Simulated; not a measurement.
# Cd/SiC/Cd: the effect of an inserted layer, part 6 of 7

The clean Cd/SiC/Cd junction against two with a changed interface. Both electrodes are Cd hcp(0001); the barrier is SiC wurtzite(0001) (whole bilayers). In the first transport cell, after relaxation, the nearest pair of electrode and barrier is Cd–C at 2.26 Å, along the normal, at the lower face and Cd–Si at 3.14 Å, at a slant, at the upper one. Added layers are forced onto the same net, whatever their own spacing. All share a net of side 3.03 Å, which strains the lower electrode by +0.0 % and the barrier by -1.9 %, against typed lattice constants near PBE's. The first steps treat the bulk electrodes alone.

PBE DFT, plane waves, PAW files (the session's first sound run).

So far, transmission at the Fermi level (a spin, zone mean): step 4 (transmission over a wide range of energy, inserted clean, atomic planes in the …) 0.00853; step 5 (conductance on a fine mesh, inserted clean, atomic planes in the barrier 8) 0.00838; step 7 (transmission over a wide range of energy, inserted 2 monolayer of Hf at the …) 0.0109.

## Step 8: Conductance on a fine mesh, inserted 2 monolayer of Hf at the left face, gap between the electrodes 18.48 Å

Level of this step: PBE DFT, plane waves, PAW files; ballistic transmission by layer matching between semi-infinite leads.

The conductance of the changed junction, on the mesh and energies of the first conductance run.

input.yaml reads:

```yaml
crystal:
  lattice:
    - [3.03, 0.0, 0.0]
    - [-1.515, 2.6240569735, 0.0]
    - [0.0, 0.0, 90.7527510564]
  atoms:
    - { symbol: Cd, position: [0.33333333, 0.66666667, 0.077132648] }
    - { symbol: Cd, position: [0.0, 0.0, 0.1095419173] }
    - { symbol: Cd, position: [0.33333333, 0.66666667, 0.1419511866] }
    - { symbol: Cd, position: [0.0, 0.0, 0.1743604559] }
    - { symbol: Cd, position: [0.33333333, 0.66666667, 0.2067697252] }
    - { symbol: Cd, position: [0.0, 0.0, 0.2391789945] }
    - { symbol: Cd, position: [0.33333333, 0.66666667, 0.2715882639] }
    - { symbol: Cd, position: [0.0, 0.0, 0.3039975332] }
    - { symbol: Cd, position: [0.33333333, 0.66666667, 0.3364068025] }
    - { symbol: Cd, position: [0.0, 0.0, 0.3688160718] }
    - { symbol: Cd, position: [0.33333333, 0.66666667, 0.3976735675] }
    - { symbol: Hf, position: [0.66666667, 0.33333333, 0.4267437034] }
    - { symbol: Hf, position: [0.0, 0.0, 0.4572424514] }
    - { symbol: C, position: [0.0, 0.0, 0.4815225315] }
    - { symbol: Si, position: [0.33333333, 0.66666667, 0.4881116126] }
    - { symbol: C, position: [0.33333333, 0.66666667, 0.5094710849] }
    - { symbol: Si, position: [0.0, 0.0, 0.5162640431] }
    - { symbol: C, position: [0.0, 0.0, 0.5375077706] }
    - { symbol: Si, position: [0.33333333, 0.66666667, 0.5443331906] }
    - { symbol: C, position: [0.33333333, 0.66666667, 0.5656514784] }
    - { symbol: Si, position: [0.0, 0.0, 0.5727327728] }
    - { symbol: Cd, position: [0.33333333, 0.66666667, 0.6013403062] }
    - { symbol: Cd, position: [0.0, 0.0, 0.6311839282] }
    - { symbol: Cd, position: [0.33333333, 0.66666667, 0.6635931975] }
    - { symbol: Cd, position: [0.0, 0.0, 0.6960024668] }
    - { symbol: Cd, position: [0.33333333, 0.66666667, 0.7284117361] }
    - { symbol: Cd, position: [0.0, 0.0, 0.7608210055] }
    - { symbol: Cd, position: [0.33333333, 0.66666667, 0.7932302748] }
    - { symbol: Cd, position: [0.0, 0.0, 0.8256395441] }
    - { symbol: Cd, position: [0.33333333, 0.66666667, 0.8580488134] }
    - { symbol: Cd, position: [0.0, 0.0, 0.8904580827] }
    - { symbol: Cd, position: [0.33333333, 0.66666667, 0.922867352] }
kpoints:
  mp_grid: { grid: [12, 12, 1] }
scf:
  occupations: { method: fermi_dirac, width: 0.1 }
  max_iter: 150
hamiltonian:
  xc: pbe
output:
  transmission:
    kmesh: [30, 30]
    e_range: [-0.26, 0.27]
    de: 0.0375
    leads: [[4, 6], [26, 28]]
```

On the command line:

```sh
> dft run input.yaml --threads 4 --pin off --max-ram 10240MiB --backend cpu --events-out ev --progress --plain --runs-dir out
```

Numbers of over 12 decimals in the logs are rounded to 6 here.

Output:

```text
[...]
Crystal: 32 atoms, lattice volume = 721.565 Å³
Basis set: ecut = 420 eV, 13911 PW (Γ)
Bands: 315, of which v1, the nominal top of the filled ones, is band 262 counted from 1 (261 counted from 0)
Symmetry: 6 space group operations
[...]
k-points: 19 of 144 (time reversal used)
[...]
SCF iter   1: F=—  HF=-216587.258073 eV  |F-HF|=—  |Δ(HF+E_count)|=         —  Δρ=4.48e-3  dr2=3.36e1  ethr=1.77e-3  ⟨swp⟩=5.4  Hψ=22574  notcnv=0  defer=254
[...]
SCF iter   9: F=-216587.040899 eV  HF=-216587.040899 eV  |F-HF|=5.67e-8  |Δ(HF+E_count)|=   1.39e-8  Δρ=1.35e-6  dr2=6.86e-8  ethr=1.91e-11  ⟨swp⟩=12.3  Hψ=31110  notcnv=0
SCF 1 converged in 9 iterations: F = -216587.040899 eV  dr2 = 6.86e-8
[...]
transmission: 691 of 6825 steps passed
transmission: 1366 of 6825 steps passed
[...]
transmission: 6825 of 6825 steps passed
SCF converged after 9 iterations
Free energy (F): -216587.040899 eV
[...]
Internal energy: -216586.718999 eV  (E = F + TS)
E sigma→0 (E₀):  -216586.879949 eV
Entropy (-TS):   -0.321900 eV (-10.059 meV/atom)
Fermi energy:    11.516025 eV
[...]
--- Band table (eV; the first three rows and the last of 19) ---
  k-point 0: bands = [... 258 lower, 9.8799, 10.0608, 10.2539, 10.2539, 10.6406, 10.6745, 10.7341, 10.7341, ... 49 higher]
  k-point 1: bands = [... 258 lower, 9.8259, 9.9257, 10.1053, 10.1495, 10.2469, 10.6229, 10.7927, 10.8465, ... 49 higher]
  k-point 2: bands = [... 258 lower, 9.7448, 9.8321, 10.0881, 10.3215, 10.4371, 10.4978, 11.2367, 11.2786, ... 49 higher]
  k-point 18: bands = [... 258 lower, 12.0813, 12.0860, 12.1113, 12.1298, 12.1698, 12.1927, 12.2609, 12.2940, ... 49 higher]
--- Transmission ---
  basis      : 73 plane waves across, 75 finite elements along
  points     : 91, standing for a mesh of 30 x 30
[...]
filled         : 90.6 meV over the level at which it is neutral
    channels       : 6.077778e-1 a spin
[...]
slowest decay  : 0.0095 /Å at (0.4667, 0.0000)
[...]
filled         : 90.7 meV over the level at which it is neutral
    channels       : 6.077778e-1 a spin
[...]
slowest decay  : 0.0095 /Å at (0.4667, 0.0000)
  junction   : crystal 0 to crystal 1, 20.24 to 67.58 Å
    transmission   : 4.702235e-3 a spin
[...]
resistance     : 1.3502e-1 Ω µm² beyond half of each lead's own
```

It took 8.7 min on 4 threads of Intel Xeon at 2.50GHz (Skylake/Cascade Lake), shared host; peak memory 5.9 GiB.

Numbers from this step:

```
transmission at the Fermi level (a spin, zone mean) : 0.004702
channels of the lower lead                          : 0.6078
channels of the upper lead                          : 0.6078
ballistic conductance of the lower lead             : 6.03e14 S/m²
junction conductance                                : 7.32e12 S/m²
error estimates by source, in the log's order       : 4.1, 1.3, 15.3, 204.8, 173.7 %
resistance-area product beyond the leads            : 0.1350 Ω um²
```

One spin. Table of transmission, zone mean by energy, zero at the Fermi level:

| energy (eV) | transmission, zone mean |
| --- | --- |
| -0.260 | 0.00549 |
| -0.223 | 0.00652 |
| -0.185 | 0.0186 |
| -0.147 | 0.0280 |
| -0.110 | 0.0276 |
| -0.072 | 0.0152 |
| -0.035 | 0.0114 |
| 0.003 | 0.00470 |
| 0.040 | 0.00373 |
| 0.077 | 0.00340 |
| 0.115 | 0.00342 |
| 0.152 | 0.00413 |
| 0.190 | 0.00406 |
| 0.228 | 0.00343 |
| 0.265 | 0.00645 |

One spin. Open channels, zone mean, lower lead = upper lead against energy, zero at the Fermi level:

| energy (eV) | open channels, zone mean, lower lead = upper lead |
| --- | --- |
| -0.260 | 0.641 |
| -0.223 | 0.628 |
| -0.185 | 0.628 |
| -0.147 | 0.628 |
| -0.110 | 0.621 |
| -0.072 | 0.594 |
| -0.035 | 0.621 |
| 0.003 | 0.608 |
| 0.040 | 0.626 |
| 0.077 | 0.639 |
| 0.115 | 0.632 |
| 0.152 | 0.639 |
| 0.190 | 0.692 |
| 0.228 | 0.732 |
| 0.265 | 0.732 |

Transmission over k1 and k2. At 0.0025 eV from the Fermi level.

Ten even steps from '_' (0.0000) to '@' (0.0501), each cell a mean:
```
..______________________________....________..____________..
____________________________________________::++--++________
____________________________________________..@@....%%..____
__________________::..::..__________________::++..____**::__
__________________..==::==______________________::==****..__
____________________--##%%::______________________--::..::__
__________..--::......::--::........--::____________________
__________..==::##--..__________..--##::::..________________
____________::==##==..____________..==##==::________________
________________::::..________________::::________________..
::________________....__________________..__________________
....________________::..________________..::..______________
__________________..==**--______________..==**--..__________
__________________..==::%%--..__________..--%%::--..________
______________________--==::......::::::....::----__________
____::____::____________..______..--##**::______..__________
____..**%%**..____________________..++::==..________________
____::++____::==..__________________..--::::________________
____..--##____@@..__________________________________________
________..**--**..__________________________________________
__________..____..__________________________________________
::..________________________......________________________..
```
Columns: k1 (b1) from -0.5 to 0.467; rows upwards: k2 (b2) from -0.5 to 0.467.

G = 7.3e12 S/m² (1/G = 0.137 Ω µm²), 0.89 times the clean junction, a change inside the error estimates. The largest error estimate is 205 %, from the leads' potential steps. In the worse lead the potential repeats within 65 meV, which the program flags as too much for a lead, so G carries that doubt.

## Step 9: Relaxation, 17 atoms, inserted 1 monolayer of Ag at the left face

This step: PBE DFT, plane waves, PAW files.

System of this step: Cd/1 monolayer of Ag/SiC/Cd. The cell holds 17 atoms: 8 Cd, 1 Ag, 4 C and 4 Si. Cell: a = 3.030 Å, b = 3.030 Å, c = 47.987 Å, α = 90.0°, β = 90.0°, γ = 120.0°. Vacuum lies along c.

The new interface needs a relaxation of its own, since bond lengths at the faces set the dipole and the overlap. A short slab in vacuum serves: only the barrier and the layers next to it are taken over, and later cells can add or drop layers in the barrier's middle. The dipole correction removes the field that unlike faces would set up across the vacuum.

input.yaml reads:

```yaml
crystal:
  lattice:
    - [3.03, 0.0, 0.0]
    - [-1.515, 2.6240569735, 0.0]
    - [0.0, 0.0, 47.9868163674]
  atoms:
    - { symbol: Cd, position: [0.0, 0.0, 0.1667124557] }
    - { symbol: Cd, position: [0.33333333, 0.66666667, 0.2261037681] }
    - { symbol: Cd, position: [0.0, 0.0, 0.2854950805] }
    - { symbol: Cd, position: [0.33333333, 0.66666667, 0.3448863928] }
    - { symbol: Ag, position: [0.66666667, 0.33333333, 0.3941270164] }
    - { symbol: C, position: [0.66666667, 0.33333333, 0.4412232851] }
    - { symbol: Si, position: [0.0, 0.0, 0.4543953665] }
    - { symbol: C, position: [0.0, 0.0, 0.4947683315] }
    - { symbol: Si, position: [0.66666667, 0.33333333, 0.507940413] }
    - { symbol: C, position: [0.66666667, 0.33333333, 0.548313378] }
    - { symbol: Si, position: [0.0, 0.0, 0.5614854594] }
    - { symbol: C, position: [0.0, 0.0, 0.6018584244] }
    - { symbol: Si, position: [0.66666667, 0.33333333, 0.6150305058] }
    - { symbol: Cd, position: [0.0, 0.0, 0.6551136072] }
    - { symbol: Cd, position: [0.66666667, 0.33333333, 0.7145049195] }
    - { symbol: Cd, position: [0.0, 0.0, 0.7738962319] }
    - { symbol: Cd, position: [0.66666667, 0.33333333, 0.8332875443] }
kpoints:
  mp_grid: { grid: [8, 8, 1] }
scf:
  occupations: { method: fermi_dirac, width: 0.1 }
  max_iter: 150
hamiltonian:
  xc: pbe
efield:
  axis: 3
  dipole_correction: true
relax:
  f_tol: 0.04
  max_steps: 60
output:
  forces: true
```

Output:

```text
[...]
Crystal: 17 atoms, lattice volume = 381.538 Å³
Basis set: ecut = 420 eV, 7349 PW (Γ), exchange–correlation on 48×48×648 points (8 copies of the dense FFT grid, shifted against one another)
Bands: 127, of which v1, the nominal top of the filled ones, is band 106 counted from 1 (105 counted from 0)
Symmetry: 6 space group operations
[...]
- { symbol: C, position: [-5.539818691931742e-17, 1.3061447397188935e-17, 0.597312] }
    - { symbol: Si, position: [0.666667, 0.333333, 0.610275] }
    - { symbol: Cd, position: [-3.919429817365457e-17, 1.306144739718894e-17, 0.664391] }
    - { symbol: Cd, position: [0.666667, 0.333333, 0.720893] }
[...]
- { symbol: Cd, position: [0.666667, 0.333333, 0.837984] }
[key lines of the parts left out:]
SCF converged after 7 iterations
Free energy (F): -77172.121491 eV
Fermi energy:    8.558317 eV
Dipole field:    D = 0.001764 V/Å  (p = 0.003720 e·Å, saw-weighted, corrected)
Work function:   Φ+ = 3.6835 eV   Φ− = 3.7685 eV
```

Elapsed: 1.8 min, on 4 threads; peak memory 1.4 GiB.

Relaxation path:

| step | energy less that of the first step (eV) | largest force component (eV/Å) |
| --- | --- | --- |
| 1 | 0.0000 | 3.2483 |
| 2 | -0.6216 | 1.3020 |
| 3 | -0.8564 | 0.1937 |
| 4 | -0.9010 | 0.1430 |
| 5 | -0.9064 | 0.0555 |
| 6 | -0.9080 | 0.0352 |
| 7 | -0.9083 | 0.0102 |

The run keeps the 6 symmetry operations that it works with, so distortions that break them were not tested.

The atoms that moved most (Å):

| atom | dx | dy | dz | length |
| --- | --- | --- | --- | --- |
| Cd14 | 0.000 | 0.000 | 0.445 | 0.445 |
| Cd15 | 0.000 | 0.000 | 0.307 | 0.307 |
| Cd2 | 0.000 | 0.000 | 0.249 | 0.249 |
| Cd1 | 0.000 | 0.000 | 0.240 | 0.240 |
| Si11 | 0.000 | 0.000 | -0.237 | 0.237 |
| Si13 | 0.000 | 0.000 | -0.228 | 0.228 |
| Cd17 | 0.000 | 0.000 | 0.225 | 0.225 |
| C12 | 0.000 | 0.000 | -0.218 | 0.218 |

The largest force component on a free atom ends at 0.010 eV/Å. At one or more of this run's solves the program warned of density in the dipole ramp over its bound, where dipole, forces and levels can be off.

## Step 10: The open system: T(E), inserted 1 monolayer of Ag at the left face, gap between the electrodes 15.41 Å

This step: PBE DFT, plane waves, PAW files; ballistic transmission by layer matching between semi-infinite leads.

System of this step: Cd/1 monolayer of Ag/SiC/Cd. The cell holds 31 atoms: 22 Cd, 1 Ag, 4 C and 4 Si. Cell: a = 3.030 Å, b = 3.030 Å, c = 87.764 Å, α = 90.0°, β = 90.0°, γ = 120.0°. Regions: left electrode, 11 atoms (11 Cd); barrier, 9 atoms (1 Ag, 4 C and 4 Si); right electrode, 11 atoms (11 Cd). Vacuum lies along c.

A wide window again for the changed junction, to set beside the clean one.

input.yaml reads:

```yaml
crystal:
  lattice:
    - [3.03, 0.0, 0.0]
    - [-1.515, 2.6240569735, 0.0]
    - [0.0, 0.0, 87.7643810465]
  atoms:
    - { symbol: Cd, position: [0.33333333, 0.66666667, 0.0797590083] }
    - { symbol: Cd, position: [0.0, 0.0, 0.1132718106] }
    - { symbol: Cd, position: [0.33333333, 0.66666667, 0.1467846129] }
    - { symbol: Cd, position: [0.0, 0.0, 0.1802974152] }
    - { symbol: Cd, position: [0.33333333, 0.66666667, 0.2138102175] }
    - { symbol: Cd, position: [0.0, 0.0, 0.2473230198] }
    - { symbol: Cd, position: [0.33333333, 0.66666667, 0.2808358221] }
    - { symbol: Cd, position: [0.0, 0.0, 0.3143486244] }
    - { symbol: Cd, position: [0.33333333, 0.66666667, 0.3478614266] }
    - { symbol: Cd, position: [0.0, 0.0, 0.3813742289] }
    - { symbol: Cd, position: [0.33333333, 0.66666667, 0.4121429586] }
    - { symbol: Ag, position: [0.66666667, 0.33333333, 0.4393238264] }
    - { symbol: C, position: [0.66666667, 0.33333333, 0.4645321522] }
    - { symbol: Si, position: [0.0, 0.0, 0.4706172827] }
    - { symbol: C, position: [0.0, 0.0, 0.4929888924] }
    - { symbol: Si, position: [0.66666667, 0.33333333, 0.4997353675] }
    - { symbol: C, position: [0.66666667, 0.33333333, 0.5219499966] }
    - { symbol: Si, position: [0.0, 0.0, 0.5287654044] }
    - { symbol: C, position: [0.0, 0.0, 0.5510554512] }
    - { symbol: Si, position: [0.66666667, 0.33333333, 0.5581431575] }
    - { symbol: Cd, position: [0.0, 0.0, 0.5877320268] }
    - { symbol: Cd, position: [0.66666667, 0.33333333, 0.6186257711] }
    - { symbol: Cd, position: [0.0, 0.0, 0.6521385734] }
    - { symbol: Cd, position: [0.66666667, 0.33333333, 0.6856513756] }
    - { symbol: Cd, position: [0.0, 0.0, 0.7191641779] }
    - { symbol: Cd, position: [0.66666667, 0.33333333, 0.7526769802] }
    - { symbol: Cd, position: [0.0, 0.0, 0.7861897825] }
    - { symbol: Cd, position: [0.66666667, 0.33333333, 0.8197025848] }
    - { symbol: Cd, position: [0.0, 0.0, 0.8532153871] }
    - { symbol: Cd, position: [0.66666667, 0.33333333, 0.8867281894] }
    - { symbol: Cd, position: [0.0, 0.0, 0.9202409917] }
kpoints:
  mp_grid: { grid: [12, 12, 1] }
scf:
  occupations: { method: fermi_dirac, width: 0.1 }
  max_iter: 150
hamiltonian:
  xc: pbe
output:
  transmission:
    kmesh: [12, 12]
    e_range: [-2.5, 2.5]
    de: 0.1
    leads: [[4, 6], [25, 27]]
  dos: { projected: true, e_range: [-6, 5], de: 0.05 }
  write_potential: true
  write_density: true
  volumetric_format: npy
```

Output:

```text
[...]
Crystal: 31 atoms, lattice volume = 697.805 Å³
Basis set: ecut = 420 eV, 13433 PW (Γ)
Bands: 295, of which v1, the nominal top of the filled ones, is band 246 counted from 1 (245 counted from 0)
Symmetry: 6 space group operations
[...]
k-points: 19 of 144 (time reversal used)
[...]
--- Transmission ---
  basis      : 73 plane waves across, 76 finite elements along
  points     : 19, standing for a mesh of 12 x 12
[...]
channels       : 6.319444e-1 a spin
[...]
slowest decay  : 0.0739 /Å at (0.4167, 0.0000)
[...]
channels       : 6.319444e-1 a spin
[...]
slowest decay  : 0.0763 /Å at (0.4167, 0.0000)
  junction   : crystal 0 to crystal 1, 20.24 to 64.59 Å
    transmission   : 1.468280e-2 a spin
[...]
[key lines of the parts left out:]
SCF converged after 11 iterations
Free energy (F): -192734.640758 eV
Fermi energy:    10.988906 eV
```

It took 6.5 min on 4 threads; peak memory 6.4 GiB; 25 min of CPU time.

One spin. Table of transmission, zone mean by energy, zero at the Fermi level:

| energy (eV) | transmission, zone mean |
| --- | --- |
| -2.50 | 0.346 |
| -2.30 | 0.258 |
| -2.00 | 0.101 |
| -1.80 | 0.0572 |
| -1.50 | 0.100 |
| -1.40 | 0.116 |
| -1.30 | 0.0861 |
| -1.10 | 0.137 |
| -0.90 | 0.157 |
| -0.80 | 0.155 |
| -0.60 | 0.0724 |
| -0.50 | 0.101 |
| -0.40 | 0.0520 |
| -0.20 | 0.0573 |
| -0.10 | 0.0151 |
| 0.00 | 0.0147 |
| 0.10 | 0.0121 |
| 0.40 | 0.00831 |
| 0.60 | 0.00700 |
| 0.80 | 0.00564 |
| 1.10 | 0.00507 |
| 1.30 | 0.00739 |
| 1.50 | 0.0232 |
| 1.80 | 0.0140 |
| 2.00 | 0.0218 |
| 2.30 | 0.0132 |
| 2.50 | 0.0171 |

At the Fermi level the transmission is 0.015, as a zone mean for one spin on this coarse mesh. In the worse lead the potential repeats within 59 meV, which the program flags as too much for a lead, so G carries that doubt.

## Step 11: Conductance on a fine mesh, inserted 1 monolayer of Ag at the left face, gap between the electrodes 15.41 Å

The conductance of the changed junction, on the mesh and energies of the first conductance run.

Edit input.yaml of step 10 so:

```diff
@@ -46,9 +46,5 @@
   transmission:
-    kmesh: [12, 12]
-    e_range: [-2.5, 2.5]
-    de: 0.1
+    kmesh: [30, 30]
+    e_range: [-0.26, 0.27]
+    de: 0.0375
     leads: [[4, 6], [25, 27]]
-  dos: { projected: true, e_range: [-6, 5], de: 0.05 }
-  write_potential: true
-  write_density: true
-  volumetric_format: npy
```

Output:

```text
[...]
Crystal: 31 atoms, lattice volume = 697.805 Å³
Basis set: ecut = 420 eV, 13433 PW (Γ)
Bands: 295, of which v1, the nominal top of the filled ones, is band 246 counted from 1 (245 counted from 0)
Symmetry: 6 space group operations
[...]
k-points: 19 of 144 (time reversal used)
[...]
channels       : 6.077778e-1 a spin
[...]
slowest decay  : 0.0175 /Å at (0.3000, 0.1667)
[...]
filled         : 88.0 meV over the level at which it is neutral
    channels       : 6.077778e-1 a spin
[...]
slowest decay  : 0.0160 /Å at (0.4667, 0.0000)
  junction   : crystal 0 to crystal 1, 20.24 to 64.59 Å
    transmission   : 1.265650e-2 a spin
[...]
resistance     : 7.6456e-2 Ω µm² beyond half of each lead's own
[key lines of the parts left out:]
SCF converged after 11 iterations
Free energy (F): -192734.640758 eV
Fermi energy:    10.988906 eV
```

The job ended after 7.8 min (4 threads; peak memory 5.4 GiB; 27 min of CPU time).

[end of part 6 of 7]

[Logs are printed without paths, hosts, clocks, repeated set-up lines and the standing remarks that a program may print on its own settings, such as how far it seeks lower states.]

[Hosts, paths, dates, database ids (printed as entryN), source tags and the programs' standing remarks are cut or masked in the printed files.]
